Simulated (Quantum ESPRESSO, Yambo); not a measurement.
Planning a run of Quantum ESPRESSO 7.5 on SnS (puckered monolayer (GeS type)). The input:

```
&control
  calculation = 'nscf'
  prefix = 'x'
  outdir = 'o'
  pseudo_dir = 'pseudo'
/
&system
  ibrav = 0
  nat = 4
  ntyp = 2
  ecutwfc = 84.0
  nbnd = 114
  force_symmorphic = .true.
  noncolin = .true.
  lspinorb = .true.
/
&electrons
  conv_thr = 1e-9
  electron_maxstep = 80
  diago_full_acc = .true.
  diago_thr_init = 5e-6
/
ATOMIC_SPECIES
  Sn 118.71 Sn.upf
  S 32.06 S.upf
CELL_PARAMETERS angstrom
  4.2937521370 0.0000000000 0.0000000000
  0.0000000000 4.0838633490 0.0000000000
  0.0000000000 0.0000000000 14.0000000000
ATOMIC_POSITIONS crystal
  Sn 0.0878354805 0.0000000000 0.6015518218
  S 0.5121645194 0.5000000000 0.5825082115
  Sn 0.5878354805 0.5000000000 0.3984499430
  S 0.0121645194 0.0000000000 0.4174935532
K_POINTS automatic
  8 8 1 0 0 0
```

```sh
OMP_NUM_THREADS=1 mpirun -n 8 pw.x -nk 4 -in pw.in > pw.out
```

Question: Estimate wall time and host memory on 8 MPI ranks of Arm Neoverse V2, shared host.

It took 2.6 min; on shared hardware allow 77 s to 5.1 min. Peak host memory was 2.4 GiB.

[Paths, hosts, dates, memory and timing lines, banners, echoed tables and standing remarks are left out of the program output.]

[Logs are printed without paths, hosts, clocks, repeated set-up lines and the standing remarks that a program may print on its own settings, such as how far it seeks lower states.]

[Runs of the session that timed out or met a known fault of the program may be left out.]

[Hosts, paths, dates, database ids (printed as entryN), source tags and the programs' standing remarks are cut or masked in the printed files.]
